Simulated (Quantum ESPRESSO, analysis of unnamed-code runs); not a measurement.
# V_B-H1 (−2) in BN (F-43m): what the highest mode of the displaced atoms depends on (Quantum ESPRESSO)

Aim: to see which settings move the highest mode of the displaced atoms of V_B-H1 in BN (F-43m) at charge −2, by how much and at what price.

Plane-wave DFT in Quantum ESPRESSO 7.5 at the zone centre of each supercell, on GBRV ultrasoft potentials unless a row says otherwise, each set-up with its own host cell. After a relaxation a few atoms at the defect (those nearest to its light atom or its centre) are displaced by ±0.015 Å, the others held, and the harmonic modes are solved from the forces. Times come from shared hosts of several kinds and count the displaced-atom runs alone. These are calculated values, not measurements.

In the base set-up the atom that carries the highest mode (H) ends with N at 1.06, N at 1.98, N at 1.98, N at 1.98, B at 2.11, B at 2.11 and B at 2.11 Å as nearest neighbours. The structures are local minima reached from one kind of start; other sites or distortions can lie lower, and none is compared here.

## 1. Plane-wave cutoff

Host cell and all else are run anew at each cutoff; differences of energies settle sooner than total energies. 64 host atoms, PBE.

```csv
"cutoff (Ry), host volume an atom (Å³)",highest modes (cm⁻¹),highest lies on,atoms displaced,wall time × threads,note
25 (5.55),"2730, 1188, 1183","H64, share 0.93",5,2 min × 4,
31 (5.83),"2857, 1190, 1186","H64, share 0.93",5,3.4 min × 4,
38 (5.94),"2896, 1191, 1187","H64, share 0.93",5,3.9 min × 4,
45 (5.95),"2899, 1191, 1187","H64, share 0.93",5,3.7 min × 4,
58 (5.95),"2899, 1191, 1188","H64, share 0.93",5,5.9 min × 4,
```

Against the cutoff it is within about 10 cm⁻¹ of the last value from 38 Ry on. The lowest cutoff compared, 25 Ry, is off by 169 cm⁻¹. Its host cell is 7 % smaller than at the highest, so the spread mixes the basis error with a changed crystal.

## 2. Functional

Each functional has its own host cell and relaxed structures. 64 host atoms.

```csv
functional,highest modes (cm⁻¹),highest lies on,atoms displaced,wall time × threads,note
LDA,"2684, 1165, 1160","H64, share 0.93",5,3.8 min × 4,
PBE,"2899, 1191, 1187","H64, share 0.93",5,3.7 min × 4,
```

The functionals span 214 cm⁻¹, from LDA (2684) to PBE (2899).

## 3. Potentials

Other sets of potentials, each at the cutoff given and in its own relaxed host cell, with the same functional and 64 host atoms.

```csv
"potentials (cutoff in Ry; host volume an atom, Å³)",highest modes (cm⁻¹),highest lies on,atoms displaced,wall time × threads,note
JTH 2.0 PBE (40; 5.84),"2868, 1203, 1199","H64, share 0.93",5,6.3 min × 4,
PseudoDojo 0.4.1 SR PBE standard (84; 5.95),"2872, 1209, 1207","H64, share 0.93",5,6.3 min × 4,
GBRV 1.5 (45; 5.95),"2899, 1191, 1187","H64, share 0.93",5,3.7 min × 4,
```

In the highest mode of the displaced atoms the rows differ by up to 31 cm⁻¹. The cutoffs of the other sets were not varied, so one may be too low; that error, in the host cell too, is part of the difference.

## 4. Summary of results

| Item | Value |
| --- | --- |
| spread over the cutoffs | 169 cm⁻¹ |
| spread over these functionals | 214 cm⁻¹ |
| spread over the potentials at these cutoffs | 31 cm⁻¹ |

**Reading.** Among the rows shown, the highest mode of the displaced atoms spans, largest first: the local or semilocal functional (214 cm⁻¹), the cutoff (169 cm⁻¹) and the potentials with their cutoffs (31 cm⁻¹). Each range rests on a few rows, one of which can set it, so near ranges are not ranked by this. Harmonic modes with the far atoms held. The modes aren't set against the host's spectrum here; a mode inside it is discrete only because the far atoms are held.

Measured cost of this study's runs, whether or not they are used above (Quantum ESPRESSO's pw.x), on shared hosts:

| run | level | formula | atoms | charge | k-mesh | cutoff | hardware | runs | wall time |
| --- | --- | --- | --- | --- | --- | --- | --- | --- | --- |
| cell relaxation | PBE | BN | 2 | 0 | 10×10×10 | 612.3 eV to 1142.9 eV | 4 MPI ranks of Arm Neoverse V2 | 2 | 3.8 to 6.4 s each |
| relaxation of atoms | PBE | B31HN32 | 64 | -2 | – | 612.3 eV to 1142.9 eV | 4 MPI ranks of Arm Neoverse V2 | 2 | 62 s to 2.3 min each |
| SCF | PBE | B31HN32 | 64 | -2 | – | 612.3 eV to 1142.9 eV | 4 MPI ranks of Arm Neoverse V2 | 60 | 6.5 to 15 s each |
| cell relaxation | PBE | BN | 2 | 0 | 10×10×10 | 340.1 eV to 789.1 eV | 4 MPI ranks of Arm Neoverse V1 | 4 | 2.2 to 5.6 s each |
| relaxation of atoms | PBE | B31HN32 | 64 | -2 | – | 340.1 eV to 789.1 eV | 4 MPI ranks of Arm Neoverse V1 | 4 | 29 s to 1.8 min each |
| SCF | PBE | B31HN32 | 64 | -2 | – | 340.1 eV to 789.1 eV | 4 MPI ranks of Arm Neoverse V1 | 120 | 3.6 to 13 s each |
| cell relaxation | PBE | BN | 2 | 0 | 10×10×10 | 421.8 eV | 4 MPI ranks of Intel Xeon Platinum 8259CL at 2.50GHz (Skylake/Cascade Lake) | 1 | 4.2 s |
| relaxation of atoms | PBE | B31HN32 | 64 | -2 | – | 421.8 eV | 4 MPI ranks of Intel Xeon Platinum 8259CL at 2.50GHz (Skylake/Cascade Lake) | 1 | 45 s |
| SCF | PBE | B31HN32 | 64 | -2 | – | 421.8 eV | 4 MPI ranks of Intel Xeon Platinum 8259CL at 2.50GHz (Skylake/Cascade Lake) | 30 | 6.1 to 8.9 s each |
| cell relaxation | LDA | BN | 2 | 0 | 10×10×10 | 612.3 eV | 4 MPI ranks of Arm Neoverse V1 | 1 | 4.2 s |
| relaxation of atoms | LDA | B31HN32 | 64 | -2 | – | 612.3 eV | 4 MPI ranks of Arm Neoverse V1 | 1 | 63 s |
| SCF | LDA | B31HN32 | 64 | -2 | – | 612.3 eV | 4 MPI ranks of Arm Neoverse V1 | 30 | 6.7 to 8.1 s each |

[Logs are printed without paths, hosts, clocks, repeated set-up lines and the standing remarks that a program may print on its own settings, such as how far it seeks lower states.]

[Hosts, paths, dates, database ids (printed as entryN), source tags and the programs' standing remarks are cut or masked in the printed files.]
